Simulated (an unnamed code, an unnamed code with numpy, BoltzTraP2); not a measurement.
# CsH (invented, h-BN type): band edges, effective masses and transport, part 3 of 3

How do electrons and holes move in CsH (invented, h-BN type)? Find the band edges, their curvature and the transport coefficients against doping.

unnamed code; DFT LDA, scalar-relativistic, plane waves, PAW.

So far. Step 6 (Band mesh and path): On this path the gap is indirect, 2.59 eV, with the valence top at H and the conduction bottom between Γ and M. The least direct gap is 2.78 eV. Step 9 (Curvature at the band edges): The refined gap is 2.544 eV, 14 meV under the value on the ground-state mesh, which misses an extremum. Spin–orbit coupling is left out, and with these heavy atoms it can move the edges and change the masses.

### 10. Boltzmann transport at constant relaxation time

Boltzmann transport with one relaxation time: doping only moves the chemical potential, and τ drops out of the Seebeck and Hall coefficients.

This step: DFT LDA, scalar-relativistic, plane waves, PAW (unnamed code with numpy post-processing).

This step gave:

| Quantity | Value |
| --- | --- |
| hole density-of-states mass at 300 K | 3.44 m_e, all valleys |
| electron density-of-states mass at 300 K | 14.7 m_e, all valleys; rough where light |
| gap used | 2.544 eV |

Rigid bands, constant relaxation time; rows that the mesh does not resolve are left out; y agrees with x. Transport, by row, the first 40 of 48 rows:

```csv
T (K),"doping (cm^-3, + holes)",mu - E_VBM (eV),S x (uV/K),S z (uV/K),sigma/tau x (1/(Ω m s)),sigma/tau z (1/(Ω m s)),kappa_e/tau x (W/(m K s)),kappa_e/tau z (W/(m K s)),S² sigma/tau x (W/(m K² s)),S² sigma/tau z (W/(m K² s)),"R_H, B along z (cm³/C)",Lorenz number (1e-8 V²/K²),conductivity mass (m_e),minority/majority carriers,mean S with tau ~ 1/DOS (uV/K)
300,-1.00e21,2.543,-205.7,-185.1,1.95e19,1.07e19,7.74e13,5.93e13,8.25e11,3.67e11,9.49e-4,1.44,1.7,3.00e-44,-201
300,-3.00e20,2.506,-309.6,-280.2,5.92e18,3.55e18,2.28e13,1.76e13,5.67e11,2.78e11,0.00259,1.37,1.65,4.20e-43,-293.6
300,-1.00e20,2.476,-404.2,-372.5,1.98e18,1.22e18,7.56e12,5.83e12,3.23e11,1.69e11,0.00729,1.35,1.63,4.00e-42,-384.5
300,-3.00e19,2.445,-507.9,-475.4,5.94e17,3.71e17,2.26e12,1.75e12,1.53e11,8.38e10,0.0238,1.34,1.63,4.60e-41,-486.8
300,-1.00e19,2.416,-602.6,-569.9,1.98e17,1.24e17,7.54e11,5.82e11,7.19e10,4.03e10,0.0708,1.34,1.63,4.10e-40,-581.1
300,-3.00e18,2.385,-706.3,-673.5,5.94e16,3.72e16,2.26e11,1.75e11,2.97e10,1.69e10,0.235,1.34,1.62,4.60e-39,-684.7
300,-1.00e18,2.356,-801,-768.2,1.98e16,1.24e16,7.54e10,5.82e10,1.27e10,7.33e9,0.706,1.34,1.62,4.20e-38,-779.3
300,-1.00e17,2.297,-999.4,-966.6,1.98e15,1.24e15,7.54e9,5.82e9,1.98e9,1.16e9,7.06,1.34,1.62,4.20e-36,-977.8
300,1.00e17,0.1907,846.1,856,1.28e15,4.58e15,6.69e9,2.69e10,9.13e8,3.36e9,59.3,1.88,1.18,4.20e-36,794.5
300,1.00e18,0.1311,647.7,657.6,1.28e16,4.58e16,6.69e10,2.69e11,5.35e9,1.98e10,5.93,1.88,1.19,4.10e-38,596.1
300,3.00e18,0.1026,553.2,563.1,3.82e16,1.38e17,2.01e11,8.07e11,1.17e10,4.36e10,1.98,1.88,1.19,4.60e-39,501.6
300,1.00e19,0.0711,449.8,459.8,1.27e17,4.58e17,6.69e11,2.69e12,2.57e10,9.68e10,0.593,1.89,1.19,4.10e-40,398.4
300,3.00e19,0.0416,356.3,366.4,3.80e17,1.37e18,2.01e12,8.10e12,4.83e10,1.84e11,0.197,1.9,1.19,4.30e-41,305.4
300,1.00e20,0.0069,256.3,266.9,1.25e18,4.55e18,6.74e12,2.73e13,8.22e10,3.24e11,0.0586,1.93,1.2,3.40e-42,207
300,3.00e20,-0.0314,171.5,183.4,3.62e18,1.34e19,2.03e13,8.33e13,1.06e11,4.52e11,0.0189,2,1.23,2.60e-43,125.8
300,1.00e21,-0.0916,95.2,109.6,1.07e19,4.30e19,6.51e13,2.77e14,9.70e10,5.17e11,0.0048,2.1,1.31,7.50e-45,60.2
600,-1.00e21,2.496,-244.1,-267.2,1.72e19,1.01e19,1.08e14,1.02e14,1.03e12,7.24e11,0.00275,1.18,1.89,5.50e-22,-278.7
600,-3.00e20,2.428,-349.4,-367.9,5.25e18,3.09e18,3.17e13,3.04e13,6.41e11,4.18e11,0.00831,1.15,1.87,6.90e-21,-379.9
600,-1.00e20,2.369,-444.5,-461.6,1.76e18,1.04e18,1.05e13,1.01e13,3.47e11,2.21e11,0.0242,1.14,1.86,6.40e-20,-473.8
600,-3.00e19,2.306,-548.4,-565.1,5.28e17,3.11e17,3.14e12,3.04e12,1.59e11,9.94e10,0.08,1.14,1.86,7.20e-19,-577.3
600,-1.00e19,2.249,-643.1,-659.6,1.76e17,1.04e17,1.05e12,1.01e12,7.28e10,4.52e10,0.239,1.14,1.85,6.50e-18,-671.9
600,-3.00e18,2.187,-746.9,-763.3,5.28e16,3.12e16,3.14e11,3.04e11,2.95e10,1.82e10,0.797,1.14,1.85,7.20e-17,-775.6
600,-1.00e18,2.13,-841.6,-858,1.76e16,1.04e16,1.05e11,1.01e11,1.25e10,7.65e9,2.39,1.14,1.85,6.50e-16,-870.3
600,-1.00e17,2.011,-1040,-1056,1.76e15,1.04e15,1.05e10,1.01e10,1.90e9,1.16e9,23.9,1.14,1.85,6.50e-14,-1069
600,1.00e17,0.4411,936.6,952,1.06e15,4.25e15,9.97e9,4.25e10,9.28e8,3.85e9,46.9,1.64,1.33,6.50e-14,892
600,1.00e18,0.3221,738.2,753.6,1.06e16,4.25e16,9.97e10,4.25e11,5.76e9,2.41e10,4.68,1.64,1.33,6.50e-16,693.6
600,3.00e18,0.2652,643.6,658.9,3.17e16,1.27e17,2.99e11,1.27e12,1.31e10,5.53e10,1.56,1.64,1.33,7.20e-17,599
600,1.00e19,0.2027,539.9,555.3,1.06e17,4.24e17,9.96e11,4.25e12,3.08e10,1.31e11,0.467,1.64,1.33,6.50e-18,495.5
600,3.00e19,0.1453,445.6,461,3.16e17,1.27e18,2.99e12,1.27e13,6.28e10,2.70e11,0.155,1.64,1.33,7.10e-19,401.4
600,1.00e20,0.0808,343.1,358.4,1.04e18,4.23e18,9.94e12,4.23e13,1.23e11,5.43e11,0.0456,1.64,1.34,6.10e-20,299.9
600,3.00e20,0.0178,251.9,267,3.06e18,1.26e19,2.96e13,1.26e14,1.94e11,8.95e11,0.0143,1.65,1.36,6.00e-21,211.5
600,1.00e21,-0.0647,158.8,172.3,9.42e18,4.06e19,9.63e13,4.10e14,2.38e11,1.21e12,0.00327,1.69,1.42,3.70e-22,127.9
900,-1.00e21,2.439,-261.5,-297.4,1.55e19,1.06e19,1.27e14,1.32e14,1.06e12,9.36e11,0.00485,1.03,2.03,2.20e-14,-312.5
900,-3.00e20,2.339,-367,-400.9,4.73e18,3.17e18,3.74e13,3.93e13,6.37e11,5.10e11,0.015,1,2.01,2.60e-13,-416
900,-1.00e20,2.252,-462.1,-495.5,1.58e18,1.06e18,1.24e13,1.31e13,3.38e11,2.60e11,0.0441,0.997,2,2.40e-12,-510.6
900,-3.00e19,2.158,-566,-599.2,4.76e17,3.17e17,3.72e12,3.92e12,1.52e11,1.14e11,0.146,0.995,2,2.70e-11,-614.3
900,-1.00e19,2.073,-660.8,-693.9,1.59e17,1.06e17,1.24e12,1.31e12,6.93e10,5.09e10,0.437,0.994,2,2.40e-10,-709
900,-3.00e18,1.979,-764.5,-797.6,4.76e16,3.17e16,3.71e11,3.92e11,2.78e10,2.02e10,1.46,0.994,2,2.70e-9,-812.7
900,-1.00e18,1.894,-859.2,-892.3,1.59e16,1.06e16,1.24e11,1.31e11,1.17e10,8.42e9,4.37,0.994,2,2.40e-8,-907.4
900,-1.00e17,1.715,-1058,-1091,1.59e15,1.06e15,1.24e10,1.32e10,1.78e9,1.26e9,43.7,0.997,2,2.40e-6,-1106
```

Mean of the diagonal. Table of Seebeck coefficient by p-type doping:

```csv
p-type doping (cm^-3),300 K (μV/K),600 K (μV/K),900 K (μV/K)
1.0e17,849,942,988
1.0e18,651,743,790
3.0e18,556,649,695
1.0e19,453,545,592
3.0e19,360,451,497
1.0e20,260,348,394
3.0e20,176,257,301
1.0e21,100,163,201
```

The density of states has structure finer than the step of the table below, so its rows give means over 0.2 eV, whole bins alone (the curve runs from -1.5 to 4.04 eV). Peaks (eV: height): -0.64: 6.17, 2.58: 11.0, 3.24: 3.92.

The density of states by energy, zero at the valence-band maximum; means over each step:

energy (eV), density of states (states/eV/cell) and a bar:
```
     -1.4        0.4 ##
     -1.2        0.6 ###
     -1.0        1.5 #######
     -0.8        3.3 ################
     -0.6        5.7 ###########################
     -0.4        4.1 ###################
     -0.2        3.5 #################
      0.0        0.7 ###
      0.2        0.0 
      0.4        0.0 
      0.6        0.0 
      0.8        0.0 
      1.0        0.0 
      1.2        0.0 
      1.4        0.0 
      1.6        0.0 
      1.8        0.0 
      2.0        0.0 
      2.2        0.0 
      2.4        0.0 
      2.6        6.4 ##############################
      2.8        4.1 ###################
      3.0        2.3 ###########
      3.2        2.6 ############
      3.4        1.8 #########
      3.6        1.2 ######
      3.8        1.0 #####
```

Settings: bands on 18×18×10 points, 1435 star functions (5 a point), sums on 99×99×72; no shift of the gap.

The thermal density-of-states mass of electrons, 15 mₑ, differs from 12 mₑ from the curvature and the valley count: higher valleys or non-parabolic bands add states within kT.

### 11. The same bands in BoltzTraP2

BoltzTraP2 reads the same dense bands, as an independent check.

This step: DFT LDA, scalar-relativistic, plane waves, PAW; rigid bands, constant relaxation time (BoltzTraP2 26.3.1).

Run with:

```
btp2 -vv -n 2 interpolate -m 5 -e -0.12 -E 0.12 boltztrap.boltztrap
btp2 -vv -n 2 integrate interpolation.bt2 250:800:250
```

Numbers of over 12 decimals in the logs are rounded to 6 here.

Output:

```text
[... loader messages cut ...]
INFO    │ successfully loaded a VASP calculation
INFO    │ Fermi energy: 0.146424
INFO    │ Number of independent second-order linear response tensors: 2
INFO    │ Nvalence (before BANDANA) = 20.0
INFO    │ BANDANA output
INFO    │ 8 0.038113 0.099622 True
INFO    │ 9 0.057372 0.099622 True
INFO    │ 10 0.193227 0.245384 True
INFO    │ 11 0.195389 0.266134 True
INFO    │ 12 0.224065 0.290001 True
INFO    │ 13 0.224065 0.294941 True
INFO    │ 14 0.246363 0.317954 True
INFO    │ 15 0.246363 0.345043 True
INFO    │ Nvalence (after BANDANA chops off low and high lying bands) = 4.0
INFO    │ there are 222 irreducible k points in the input
INFO    │ 1110 irreducible k points have been requested
INFO    │ 24 unique rotations
INFO    │ 26640 total k points in the sphere
INFO    │ 1359 irreducible k points have been generated
INFO    │ the interpolation took 0.262 s
INFO    │ about to save the results to <dir>
INFO    │ saving the results took 0.0732 s
INFO    │ successfully loaded a BT2 calculation
INFO    │ Fermi energy: 0.146424
INFO    │ sucessfully loaded interpolation.bt2
INFO    │ rebuilding the bands took 0.415 s
INFO    │ computing the DOS took 0.235 s
INFO    │ smoothing the DOS took 0.000773 s
INFO    │ Temperatures: [250. 500. 750.]
INFO    │ Fermi level from DFT: 0.146424
INFO    │ Refined Fermi level: 0.146265
INFO    │ Intrinsic chemical potential for each T: [0.14626535 0.14626535 0.14626535]
INFO    │ Chemical potentials: [0.06005992 0.06045536 0.0608508  0.06124623 0.06164167 0.06203711
INFO    │  ...
INFO    │ computing the FD moments took 0.229 s
INFO    │ trace output file: interpolation.trace
INFO    │ conductivity/seebeck output file: interpolation.condtens
INFO    │ Hall coefficient output file: interpolation.halltens
INFO    │ JSON output file: interpolation.btj
```

Wall time 5.2 s (2 threads of Arm Neoverse V1, shared host); peak memory 0.5 GiB; 5.8 s of CPU time.

Resolved: 1.6 or more steps of the interpolation mesh to the thermal or Fermi wavevector, and some 400 points in the thermal shell; interpolated between the rows of .condtens and .halltens to the stated doping; y agrees with x. Transport, by row:

```csv
T (K),"doping (cm^-3, + holes)",mu - E_VBM (eV),S x (uV/K),S z (uV/K),sigma/tau x (1/(Ω m s)),sigma/tau z (1/(Ω m s)),kappa_e/tau x (W/(m K s)),kappa_e/tau z (W/(m K s)),"R_H xyz, B along z (cm³/C)",resolved by the mesh
250,-1.00e21,2.549,-193.5,-160.6,1.98e19,1.13e19,7.05e13,5.02e13,7.11e-4,yes
250,-3.00e20,2.517,-296.2,-254.7,6.00e18,3.88e18,2.09e13,1.50e13,0.00181,yes
250,-1.00e20,2.492,-390.4,-346.5,2.00e18,1.35e18,6.94e12,4.99e12,0.00496,yes
250,-3.00e19,2.466,-493.9,-449.2,6.01e17,4.12e17,2.08e12,1.50e12,0.0159,yes
250,-1.00e19,2.442,-588.5,-543.5,2.00e17,1.38e17,6.93e11,4.99e11,0.0473,yes
250,-1.00e18,2.392,-786.8,-741.7,2.00e16,1.38e16,6.91e10,4.96e10,0.47,yes
250,1.00e18,0.1031,622.3,633.7,1.32e16,4.60e16,5.88e10,2.20e11,5.99,yes
250,1.00e19,0.0529,424.6,435.9,1.32e17,4.61e17,5.90e11,2.21e12,0.598,yes
250,3.00e19,0.028,331.6,342.6,3.95e17,1.38e18,1.77e12,6.68e12,0.199,yes
250,1.00e20,-0.0022,232.9,243.2,1.30e18,4.62e18,5.93e12,2.28e13,0.0593,yes
250,3.00e20,-0.0369,150.8,161,3.74e18,1.37e19,1.80e13,7.13e13,0.0193,yes
250,1.00e21,-0.0945,80.5,93.5,1.09e19,4.34e19,5.76e13,2.42e14,0.00504,yes
500,-1.00e21,2.513,-235.2,-248.1,1.79e19,1.01e19,9.95e13,9.03e13,0.00212,yes
500,-3.00e20,2.455,-340.4,-347,5.45e18,3.12e18,2.92e13,2.70e13,0.00629,yes
500,-1.00e20,2.406,-435.4,-440.2,1.82e18,1.05e18,9.69e12,9.00e12,0.0183,yes
500,-3.00e19,2.354,-539.3,-543.4,5.47e17,3.17e17,2.90e12,2.70e12,0.0602,yes
500,-1.00e19,2.306,-634,-638,1.82e17,1.06e17,9.66e11,8.99e11,0.18,yes
500,-1.00e18,2.207,-832.4,-836.1,1.83e16,1.06e16,9.62e10,8.91e10,1.79,yes
500,1.00e18,0.2554,714.4,730.4,1.12e16,4.36e16,9.12e10,3.87e11,5.19,yes
500,1.00e19,0.1558,516.3,532.3,1.12e17,4.36e17,9.15e11,3.88e12,0.517,yes
500,3.00e19,0.1077,422.2,438.1,3.35e17,1.31e18,2.74e12,1.16e13,0.172,yes
500,1.00e20,0.0534,320.2,336,1.11e18,4.34e18,9.13e12,3.88e13,0.0507,yes
500,3.00e20,-0.001,230.3,246,3.22e18,1.29e19,2.72e13,1.16e14,0.0161,yes
500,1.00e21,-0.0751,141.1,155.5,9.78e18,4.15e19,8.79e13,3.78e14,0.00382,yes
750,-1.00e21,2.468,-254.2,-285.3,1.63e19,1.04e19,1.18e14,1.18e14,0.00379,yes
750,-3.00e20,2.384,-359.6,-387.7,4.97e18,3.12e18,3.48e13,3.52e13,0.0116,yes
750,-1.00e20,2.311,-454.8,-481.9,1.66e18,1.04e18,1.15e13,1.17e13,0.0341,yes
750,-3.00e19,2.233,-558.7,-585.5,5.00e17,3.13e17,3.45e12,3.51e12,0.113,yes
750,-1.00e19,2.162,-653.4,-680.1,1.67e17,1.04e17,1.15e12,1.17e12,0.337,yes
750,-1.00e18,2.013,-851.8,-878.3,1.67e16,1.04e16,1.14e11,1.16e11,3.37,yes
750,1.00e18,0.4266,765.2,778.5,9.79e15,4.08e16,1.10e11,4.56e11,3.85,yes
750,1.00e19,0.2776,566.9,580.2,9.78e16,4.08e17,1.11e12,4.57e12,0.384,yes
750,3.00e19,0.206,472.5,485.7,2.93e17,1.22e18,3.31e12,1.37e13,0.127,yes
750,1.00e20,0.1263,369.6,382.6,9.69e17,4.07e18,1.10e13,4.56e13,0.0372,yes
750,3.00e20,0.0498,277.4,289.8,2.85e18,1.21e19,3.29e13,1.36e14,0.0115,yes
750,1.00e21,-0.0462,181.1,191.2,8.90e18,3.92e19,1.08e14,4.43e14,0.00243,yes
```

### 12. Results

```yaml
gap: 2.544 eV, indirect
valence_band_maximum: H
conduction_band_minimum: k = (0, 0.34, 0.36)
electron_masses_m: 0.804, 2.24, 6.82
electron_valleys: 12
hole_valleys: 2
hole_masses_along_100_from_the_top_branch_down_m: 1.87, 1.87
hole_masses_along_001_from_the_top_branch_down_m: 0.547, 0.547
seebeck_coefficient_at_300_k_n_type_1e19_cm_minus3_x_y_z: -603, -603, -570 µV/K
seebeck_coefficient_at_300_k_p_type_1e19_cm_minus3_x_y_z: 450, 450, 460 µV/K
```

**Reading.** CsH (invented, h-BN type) has an indirect gap of 2.54 eV at this level, from H to k = (0, 0.34, 0.36), with conductivity masses of 1.6 mₑ (from the curvature) for electrons and 1.2 mₑ (thermal average) for holes. The conduction valley is strongly anisotropic: its heaviest mass is 8.5 times its lightest. The valence top is 2-fold degenerate, so holes have several branches whose masses depend on direction. At 1e20 cm⁻³ and 300 K the power factor over τ is larger for electrons, by a factor of 1.7; equal relaxation times are assumed, which favours heavy bands. Between 1e17 and 1e18 cm⁻³ the Seebeck coefficient of holes falls by 198 µV/K, the (k/e) ln 10 = 198 µV/K a decade of a non-degenerate gas. At 300 K and 1e18 cm⁻³ the electrons give a Lorenz number of 1.34e-8 V²/K², against 1.86e-8 for one parabolic band: bands that are flat along one direction or narrow against kT pull it down (1.49e-8 in two dimensions). Semilocal functionals usually give gaps that are too small, and light masses that are too light along with them. Spin–orbit coupling is left out, which can shift and split bands of the heavier elements. The structure was built on a prototype and is not known to exist; its stability against other structures was not tested.

[Launcher and loader lines and one remark on files are left out of these logs.]

[Logs are printed without paths, hosts, clocks, repeated set-up lines and the standing remarks that a program may print on its own settings, such as how far it seeks lower states.]

[Hosts, paths, dates, database ids (printed as entryN), source tags and the programs' standing remarks are cut or masked in the printed files.]
